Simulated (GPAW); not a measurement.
# 1T-CrSeTe monolayer in an electric field

Wanted: the out-of-plane polarisability of 1T-CrSeTe monolayer.

Method: GPAW, PAW setups; layer in a repeated cell with vacuum, relaxation of atoms and in-plane cell, in the first sound run; inputs show where later runs differ, in GPAW 26.7.0.

**1. Starting point**

The cell holds 3 atoms: 1 Te, 1 Cr and 1 Se. Cell: a = 3.450 Å, b = 3.450 Å, c = 17.212 Å, α = 90.0°, β = 90.0°, γ = 120.0°. Vacuum lies along c.

Coordinates:

```
Te Cr Se
1.0
     3.45000    0.00000    0.00000
    -1.72500    2.98779    0.00000
     0.00000    0.00000   17.21170
Te Cr Se
1 1 1
Direct
  0.66667 0.33333 0.40670
  0.00000 0.00000 0.50834
  0.33333 0.66667 0.59330
```

**2. Relaxing the atoms**

The atoms are relaxed first, since the surface dipole, and with it the work function, follows the positions of the outer layers.

Contents of run.py:

```python
import json
import numpy as np
from ase import Atoms
from ase.filters import FrechetCellFilter
from ase.optimize import BFGS
from gpaw import GPAW, PW

slab = Atoms(
    ['Te', 'Cr', 'Se'],
    positions=[
        [1.72500, 0.99593, 7.00000],
        [0.00000, 0.00000, 8.74937],
        [-0.00000, 1.99186, 10.21168]],
    cell=[[3.45, 0.0, 0.0], [-1.725, 2.98779, 0.0], [0.0, 0.0, 17.2117]],
    pbc=[True, True, True],
    magmoms=[0.0, 3.0, 0.0])

slab.calc = GPAW(mode=PW(600), xc='PBE', kpts={'size': (9, 9, 1), 'gamma': True},
                 occupations={'name': 'fermi-dirac', 'width': 0.05}, nbands='160%',
                 convergence={'density': 1e-05}, maxiter=200,
                 symmetry={'tolerance': 1e-3}, txt='slab.txt')
result = {}
# The in-plane cell is free; stress needs a cell that repeats along all three vectors
path = []
opt = BFGS(FrechetCellFilter(slab, mask=[1, 1, 0, 0, 0, 1]), maxstep=0.2)
opt.attach(lambda: path.append((slab.get_potential_energy(), slab.positions.tolist(), slab.get_forces().tolist())))
result['relaxed'] = bool(opt.run(fmax=0.02, steps=45))
result['path'] = path
result['cell'] = slab.cell.tolist()
print('in-plane lattice', slab.cell.cellpar().round(4)[[0, 1, 5]])
energy = slab.get_potential_energy()
fermi = slab.calc.get_fermi_level()
v = slab.calc.get_electrostatic_potential().mean((0, 1)) - fermi
n = slab.calc.get_pseudo_density().mean((0, 1))
L = slab.cell[2, 2]
z = np.arange(len(v)) * L / len(v)
low, high = slab.positions[:, 2].min(), slab.positions[:, 2].max()
below, above = np.interp([low - 4.8, high + 4.8], z, v)
slopes = [np.interp(x, z, np.gradient(v, z)) for x in (low - 4.8, high + 4.8)]
eps = np.array([[slab.calc.get_eigenvalues(k, s) for k in range(len(slab.calc.get_ibz_k_points()))]
                for s in range(slab.calc.get_number_of_spins())]) - fermi
top, bottom = eps[eps < 0].max(), eps[eps > 0].min()
dipole = slab.get_dipole_moment()[2]
print(f'energy {energy:.4f} eV, Fermi level {fermi:.4f} eV, dipole {dipole:.5f} e A')
print(f'potential 4.8 A off the faces, from the Fermi level: lower {below:.4f} eV, upper {above:.4f} eV')
print(f'slope of the potential there: lower {slopes[0]:.5f}, upper {slopes[1]:.5f} eV/A')
print(f'nearest levels on the mesh: {top:.4f} and {bottom:.4f} eV')
print('magnetic moment', round(slab.get_magnetic_moment(), 3))
result.update(energy=energy, fermi=fermi, dipole=dipole, below=below, above=above, slopes=slopes, edges=[top, bottom],
              z=z.tolist(), v=v.tolist(), n=n.tolist(), positions=slab.positions.tolist(),
              forces=slab.get_forces(apply_constraint=False).tolist(), moments=slab.get_magnetic_moments().tolist())
json.dump(result, open('result.json', 'w'))
```

The run is started by

```console
> OMP_NUM_THREADS=1 OPENBLAS_NUM_THREADS=1 python run.py
```

The program printed:

```text
Step          Energy          fmax
BFGS:    0      -17.029482        1.043708
BFGS:    1      -17.063698        0.813608
BFGS:    2      -17.129755        0.189457
BFGS:    3      -17.131989        0.129108
BFGS:    4      -17.133222        0.099186
BFGS:    5      -17.134521        0.110904
BFGS:    6      -17.135450        0.098393
BFGS:    7      -17.136117        0.114353
BFGS:    8      -17.136793        0.113151
BFGS:    9      -17.137571        0.083963
BFGS:   10      -17.138141        0.046297
BFGS:   11      -17.138297        0.009077
in-plane lattice [  3.5523   3.5523 120.    ]
energy -17.1312 eV, Fermi level -0.9406 eV, dipole -0.03748 e A
potential 4.8 A off the faces, from the Fermi level: lower 5.1287 eV, upper 5.2876 eV
slope of the potential there: lower -0.03620, upper -0.03590 eV/A
nearest levels on the mesh: -0.0564 and 0.0025 eV
magnetic moment 2.487
```

It took 6.2 min on 1 thread of AMD EPYC 7B13 (Zen 3), shared host; peak memory 0.53 GiB.

Numbers from this step:

| Property | Result |
| --- | --- |
| dipole along the normal | -0.03748 e·Å |
| levels nearest the Fermi level on the mesh | -0.05645, 0.002471 eV from the Fermi level |
| site moments | -0.1163, 2.566, -0.1083 μB |
| sum of the site moments | 2.341 μB |

Table of electrostatic potential energy of an electron (without an applied field's), less the Fermi level, planar mean by z:

```
z (Å)  electrostatic potential energy of an electron (without an applied field's), less the Fermi level, planar mean (eV)
  0.0                                                                                                                5.21
  0.5                                                                                                                5.19
  1.0                                                                                                                5.17
  1.5                                                                                                                5.15
  2.0                                                                                                                5.13
  2.5                                                                                                                5.12
  3.0                                                                                                                5.10
  3.5                                                                                                                5.08
  4.0                                                                                                                5.05
  4.5                                                                                                                4.98
  5.0                                                                                                                4.77
  5.5                                                                                                                3.93
  6.0                                                                                                               0.712
  6.5                                                                                                               -9.65
  7.0                                                                                                               -20.3
  7.5                                                                                                               -8.87
  8.0                                                                                                               -2.35
  8.5                                                                                                               -7.46
  9.0                                                                                                               -9.86
  9.5                                                                                                               -5.97
 10.0                                                                                                               -15.3
 10.5                                                                                                               -9.47
 11.0                                                                                                                1.49
 11.5                                                                                                                4.53
 12.0                                                                                                                5.20
 12.5                                                                                                                5.33
 13.0                                                                                                                5.35
 13.5                                                                                                                5.34
 14.0                                                                                                                5.32
 14.5                                                                                                                5.30
 15.0                                                                                                                5.29
 15.5                                                                                                                5.27
 16.0                                                                                                                5.25
 16.5                                                                                                                5.23
 17.0                                                                                                                5.21
```

The pseudo valence density, planar mean oscillates, so the rows of the table below give means over windows of 0.97 Å about each position, cut where the curve ends. Its maxima inside the range that stand out by 2 % of the span (Å: e/Å³): 6.50: 0.294, 7.55: 0.339, 8.78: 0.465, 9.66: 0.432, 10.54: 0.340. Its minima: 7.03: 0.107, 8.08: 0.270, 9.31: 0.397, 10.19: 0.199.

Pseudo valence density, planar mean against z; means over each step:

z (Å), pseudo valence density, planar mean (e/Å³) and a bar:
```
     2.43      0.000 
     3.40      0.000 
     4.37      0.003 
     5.34      0.039 ###
     6.31      0.217 ###############
     7.28      0.235 ################
     8.25      0.319 ######################
     9.21      0.427 ##############################
    10.19      0.307 ######################
    11.16      0.141 ##########
    12.12      0.010 #
    13.10      0.001 
    14.07      0.000
```

Site moment by atom:

```
atom  site moment (μB)
 Te1             -0.12
 Cr2              2.57
 Se3             -0.11
```

The relaxation lowered the energy of the cell by 0.110 eV (energies extrapolated to zero smearing; the optimiser's log prints free energies). The largest force left on a free atom is 0.0091 eV/Å.

**3. The slab's potential**

The work function is the vacuum plateau of the electrostatic potential less the Fermi level; a dipole layer lets the two faces have plateaus of their own.

This step: GPAW, PAW setups; slab in vacuum (GPAW 26.7.0).

run.py: that of step 2 with these lines changed.

```diff
@@ -3,4 +3,2 @@
 from ase import Atoms
-from ase.filters import FrechetCellFilter
-from ase.optimize import BFGS
 from gpaw import GPAW, PW
@@ -10,22 +8,15 @@
     positions=[
-        [1.72500, 0.99593, 7.00000],
-        [0.00000, 0.00000, 8.74937],
-        [-0.00000, 1.99186, 10.21168]],
-    cell=[[3.45, 0.0, 0.0], [-1.725, 2.98779, 0.0], [0.0, 0.0, 17.2117]],
-    pbc=[True, True, True],
+        [1.77613, 1.02545, 7.00000],
+        [-0.00000, -0.00000, 8.84632],
+        [0.00000, 2.05090, 10.19538]],
+    cell=[[3.55226, -0.0, 0.0], [-1.77613, 3.07635, 0.0], [0.0, 0.0, 17.1954]],
+    pbc=[True, True, False],
     magmoms=[0.0, 3.0, 0.0])
 
-slab.calc = GPAW(mode=PW(600), xc='PBE', kpts={'size': (9, 9, 1), 'gamma': True},
+slab.calc = GPAW(mode=PW(400), xc='PBE', kpts={'size': (9, 9, 1), 'gamma': True},
                  occupations={'name': 'fermi-dirac', 'width': 0.05}, nbands='160%',
                  convergence={'density': 1e-05}, maxiter=200,
+                 poissonsolver={'dipolelayer': 'xy'},
                  symmetry={'tolerance': 1e-3}, txt='slab.txt')
 result = {}
-# The in-plane cell is free; stress needs a cell that repeats along all three vectors
-path = []
-opt = BFGS(FrechetCellFilter(slab, mask=[1, 1, 0, 0, 0, 1]), maxstep=0.2)
-opt.attach(lambda: path.append((slab.get_potential_energy(), slab.positions.tolist(), slab.get_forces().tolist())))
-result['relaxed'] = bool(opt.run(fmax=0.02, steps=45))
-result['path'] = path
-result['cell'] = slab.cell.tolist()
-print('in-plane lattice', slab.cell.cellpar().round(4)[[0, 1, 5]])
 energy = slab.get_potential_energy()
```

The program printed:

```text
energy -17.0767 eV, Fermi level -0.9384 eV, dipole -0.02522 e A
potential 4.8 A off the faces, from the Fermi level: lower 5.0039 eV, upper 5.4203 eV
slope of the potential there: lower -0.00026, upper 0.00009 eV/A
nearest levels on the mesh: -0.0557 and 0.0031 eV
magnetic moment 2.485
```

Elapsed: 32 s, on 1 thread; peak memory 0.22 GiB.

This step gave:

| Property | Result |
| --- | --- |
| dipole along the normal | -0.02522 e·Å |
| levels nearest the Fermi level on the mesh | -0.05574, 0.003150 eV from the Fermi level |
| upper work function | 5.420 eV |
| lower work function | 5.004 eV |
| site moments | -0.1164, 2.563, -0.1084 μB |
| sum of the site moments | 2.338 μB |

Table of electrostatic potential energy of an electron (without an applied field's), less the Fermi level, planar mean by z:

```
z (Å)  electrostatic potential energy of an electron (without an applied field's), less the Fermi level, planar mean (eV)
  0.0                                                                                                                5.21
  0.5                                                                                                                5.00
  1.0                                                                                                                5.00
  1.5                                                                                                                5.00
  2.0                                                                                                                5.00
  2.5                                                                                                                5.00
  3.0                                                                                                                5.00
  3.5                                                                                                                5.00
  4.0                                                                                                                4.99
  4.5                                                                                                                4.94
  5.0                                                                                                                4.76
  5.5                                                                                                                4.00
  6.0                                                                                                                1.01
  6.5                                                                                                               -8.89
  7.0                                                                                                               -20.3
  7.5                                                                                                               -9.58
  8.0                                                                                                               -2.42
  8.5                                                                                                               -7.02
  9.0                                                                                                               -10.1
  9.5                                                                                                               -5.94
 10.0                                                                                                               -14.7
 10.5                                                                                                               -10.3
 11.0                                                                                                                1.16
 11.5                                                                                                                4.47
 12.0                                                                                                                5.21
 12.5                                                                                                                5.37
 13.0                                                                                                                5.41
 13.5                                                                                                                5.42
 14.0                                                                                                                5.42
 14.5                                                                                                                5.42
 15.0                                                                                                                5.42
 15.5                                                                                                                5.42
 16.0                                                                                                                5.42
 16.5                                                                                                                5.42
 17.0                                                                                                                5.33
```

The pseudo valence density, planar mean oscillates, so the rows of the table below give means over windows of 1 Å about each position, cut where the curve ends. Its maxima inside the range that stand out by 2 % of the span (Å: e/Å³): 6.4: 0.295, 7.5: 0.338, 8.8: 0.466, 9.7: 0.431, 10.5: 0.336. Its minima: 7.1: 0.122, 8.2: 0.271, 9.2: 0.402, 10.3: 0.230.

Pseudo valence density, planar mean against z; means over each step:

z (Å), pseudo valence density, planar mean (e/Å³) and a bar:
```
        2      0.000 
        3      0.000 
        4      0.001 
        5      0.016 #
        6      0.160 ###########
        7      0.210 ###############
        8      0.302 ######################
        9      0.420 ##############################
       10      0.331 ########################
       11      0.191 ##############
       12      0.016 #
       13      0.001 
       14      0.000
```

The potential is flat to 2.6e-4 eV/Å where it is read, so the vacuum is wide enough.

(Continued in part 2 of 3.)

[Logs are printed without paths, hosts, clocks, repeated set-up lines and the standing remarks that a program may print on its own settings, such as how far it seeks lower states.]

[Hosts, paths, dates, database ids (printed as entryN), source tags and the programs' standing remarks are cut or masked in the printed files.]
